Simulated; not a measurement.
# BeGa2 (built on the sites of a database entry of SrGa2): phonon inputs changed

Aim: a phonon run on BeGa2 (built on the sites of a database entry of SrGa2) at the usual settings, then tests of other inputs against it.

Program: an electronic-structure code. Level of theory: DFT LDA, scalar-relativistic, plane waves, norm-conserving pseudopotentials. Results are calculated unless marked as measured.

Most raw output is cut from this account.

The structure was built from a prototype and need not be the compound's stable phase.

**1. Set-up**

Symmetry: P6/mmm, No. 191, hexagonal system. The conventional cell has a = 4.409 Å, b = 4.409 Å, c = 2.556 Å, α = 90.00°, β = 90.00°, γ = 120.00°. Be has 2 Be at 2.56 Å and 12 Ga at 2.85 Å nearest. Nearest to Ga lie 5 Ga at 2.55 to 2.56 Å and 6 Be at 2.85 Å. Farther neighbours are not listed.

**2. Modes at Γ**

The cell comes from relaxations at this level that are not shown. The zone centre comes first: it holds the modes that light can see, as far as symmetry allows. No field response is asked, since the mesh shows no gap.

Contents of input.yaml:

```yaml
crystal:
  lattice:
    - [4.4085804018, -3.75e-06, 0.0]
    - [-2.2042869533, 3.8179444975, 0.0]
    - [0.0, 0.0, 2.5559013397]
  atoms:
    - { symbol: Be, position: [0.0, 0.0, 0.0] }
    - { symbol: Ga, position: [0.3333333333, 0.6666666667, 0.5] }
    - { symbol: Ga, position: [0.6666666667, 0.3333333333, 0.5] }
kpoints:
  mp_grid: { grid: [12, 12, 16] }
hamiltonian:
  xc: lda
  pseudopotentials: { kind: nc }
scf:
  occupations: { method: methfessel_paxton, width: 0.2 }
output:
  eigenvalues: true
phonons:
  method: dfpt
```

Command:

```
$ dft run input.yaml --threads 8 --pin off --max-ram 14336MiB --backend cpu --events-out ev --progress --plain --runs-dir out
```

It took 1.8 min on 8 threads of Arm Neoverse V2, shared host; peak memory 5.4 GiB; 14 min of CPU time.

Numbers from this step:

| Property | Result |
| --- | --- |
| volume per atom | 14.34 Å³ |
| gap on the k-mesh | 0 eV |
| sum-rule residual before enforcement | 3.37e-5 eV/Å² |
| point group | 6/mmm |
| highest optical mode at the zone centre (no LO-TO term) | 192.7 cm⁻¹ |
| lowest optical zone-centre mode | -58.63 cm⁻¹ |

Patterns of degenerate modes are one choice out of their space. The modes at Γ (shares of kinetic energy by element, %) (negative means imaginary):

| mode | frequency (cm⁻¹) | symmetry | Be % | Ga % |
| --- | --- | --- | --- | --- |
| 1 | -58.6 | E1u | 94 | 6 |
| 2 | -58.6 | E1u | 94 | 6 |
| 3 | -43.0 | A2u | 94 | 6 |
| 4 | 0.0 | acoustic | 6 | 94 |
| 5 | 0.0 | acoustic | 6 | 94 |
| 6 | 0.0 | acoustic | 6 | 94 |
| 7 | 20.2 | B1g | 0 | 100 |
| 8 | 192.7 | E2g | 0 | 100 |
| 9 | 192.7 | E2g | 0 | 100 |

Displacements in mode 1 (-58.6 cm⁻¹), the largest set to 1:
```
Be1  0.00  1.00  0.00
Ga2  0.00 -0.06  0.00
Ga3  0.00 -0.06  0.00
```

Displacements in mode 9 (192.7 cm⁻¹), the largest set to 1:
```
Be1  0.00  0.00  0.00
Ga2  0.04 -1.00  0.00
Ga3 -0.04  1.00  0.00
```

Before it was imposed, the acoustic sum rule was missed by 3.4e-5 eV/Å². Small misses are needed for a sound result but don't prove that mesh and cutoff are converged. The lowest optical mode is imaginary, 58.6i cm⁻¹, so the energy falls along it.

**3. Response at finite wavevector**

Stability and thermal properties need the whole zone. Linear response on a 2×2×2 q mesh gives force constants as far as a supercell of that size would.

input.yaml, as its differences from that of step 2:

```diff
@@ -20 +20,9 @@
   method: dfpt
+  qmesh: [2, 2, 2]
+  temperatures: { t_max: 1000, t_step: 50 }
+  qpath:
+    path:
+      - [[0.0, 0.0, 0.0], [0.5, 0.0, 0.0], [0.33333333, 0.33333333, 0.0], [0.0, 0.0, 0.0], [0.0, 0.0, 0.5], [0.5, 0.0, 0.5], [0.33333333, 0.33333333, 0.5], [0.0, 0.0, 0.5]]
+      - [[0.5, 0.0, 0.5], [0.5, 0.0, 0.0]]
+      - [[0.33333333, 0.33333333, 0.5], [0.33333333, 0.33333333, 0.0]]
+    npoints: 10
```

The job ended after 5.4 min (8 threads; peak memory 4.6 GiB).

Numbers from this step:

* sum-rule residual before enforcement: 3.54e-5 eV/Å²
* lowest frequency on the path: -183.2 cm⁻¹
* highest frequency on the path or at a solved wavevector: 235.3 cm⁻¹
* lowest optical zone-centre mode: -58.65 cm⁻¹
* lowest mode on the q mesh (acoustic modes at Γ apart): -183.2 cm⁻¹

Frequencies (cm⁻¹) solved at each irreducible wavevector; negative means imaginary. Frequencies by wavevector, by row:

| q in reciprocal lattice units | star | mode 1 | mode 2 | mode 3 | mode 4 | mode 5 | mode 6 | mode 7 | mode 8 | mode 9 |
| --- | --- | --- | --- | --- | --- | --- | --- | --- | --- | --- |
| 0 0 0 | 1 | -58.6 | -58.6 | -43 | 0 | 0 | 0 | 20.2 | 192.7 | 192.7 |
| 0 0 -0.5 | 1 | -183.2 | -183.2 | -50 | -50 | 119.1 | 155.1 | 155.1 | 197.1 | 235.3 |
| 0 -0.5 0 | 3 | -153.4 | -117.5 | -67.5 | -51.2 | -35.2 | -34.1 | 99.7 | 172.9 | 213 |
| 0 -0.5 -0.5 | 3 | -118.7 | -71.7 | 27.6 | 83.5 | 134.6 | 182.9 | 185.9 | 216.2 | 232.7 |

Symmetry leaves 4 wavevectors to solve. The lowest mode among them, the acoustic zeros apart, lies at q = (0, 0, -0.5) and is imaginary, 183.2i cm⁻¹, so the energy falls along it.

**4. Test: SCF threshold 1e-05 eV**

The change under test: SCF threshold 1e-05 eV. Left out, the threshold of a response run is 1e-10 eV or tighter, since second derivatives need a tighter ground state than energies do; the typed value is looser. Against the base run the input also has a cap on SCF iterations.

input.yaml, as its differences from that of step 3:

```diff
@@ -16,2 +16,4 @@
   occupations: { method: methfessel_paxton, width: 0.2 }
+  max_iter: 70
+  convergence: { dr2_threshold: 1.0e-05 }
 output:
```

Wall time 4.7 min (8 threads); peak memory 4.7 GiB.

The run was cut off at the time limit after its SCF cycle had converged; no result of it is taken.

The program's message: “Warning: phonons: th”

The fault put into the input: an SCF threshold too loose for phonons.

**5. Test: symmetry off**

The change under test: symmetry off. The result should not change, only the cost. Against the base run the input also has no q mesh.

input.yaml, the sections that differ from step 4:

```yaml
crystal:
  lattice:
    - [4.4085804018, -3.75e-06, 0.0]
    - [-2.2042869533, 3.8179444975, 0.0]
    - [0.0, 0.0, 2.5559013397]
  atoms:
    - { symbol: Be, position: [0.0, 0.0, 0.0] }
    - { symbol: Ga, position: [0.3333333333, 0.6666666667, 0.5] }
    - { symbol: Ga, position: [0.6666666667, 0.3333333333, 0.5] }
  symmetry: { detect: false }
scf:
  occupations: { method: methfessel_paxton, width: 0.2 }
phonons:
  method: dfpt
# kpoints, hamiltonian, output: as in step 4
```

Run time: 4.4 min. Hardware: 8 threads; peak memory 8.6 GiB.

The run was cut off at the time limit after its SCF cycle had converged; no result of it is taken.

The program's message: “Warning: RAYON_NUM_THREADS=8”

**6. What came out**

```json
{"highest optical mode at the zone centre (no LO-TO term), base": "193 cm⁻¹", "lowest optical zone-centre mode, base": "-58.6 cm⁻¹"}
```

With SCF threshold 1e-05 eV the run was stopped at its time limit after 280 s, which says nothing on the setting. With symmetry off the run was stopped at its time limit after 266 s, which says nothing on the setting. The base run itself has imaginary modes: it ran to its end, but the structure is not a minimum. The q mesh stands for a supercell only 5.1 Å across, so branches between the solved wavevectors are rough. With no gap, or one that is small against the smearing, the frequencies hang on the k mesh and the smearing, most of all near Kohn anomalies. A phonon run warned that its eigensolver left some bands unconverged in a pass. The starting cell was built on a prototype and not taken from a measurement, so the phase need not exist. These are harmonic frequencies at zero temperature: anharmonic shifts, linewidths and thermal expansion are left out.

[Logs are printed without paths, hosts, clocks, repeated set-up lines and the standing remarks that a program may print on its own settings, such as how far it seeks lower states.]

[Hosts, paths, dates, database ids (printed as entryN), source tags and the programs' standing remarks are cut or masked in the printed files.]
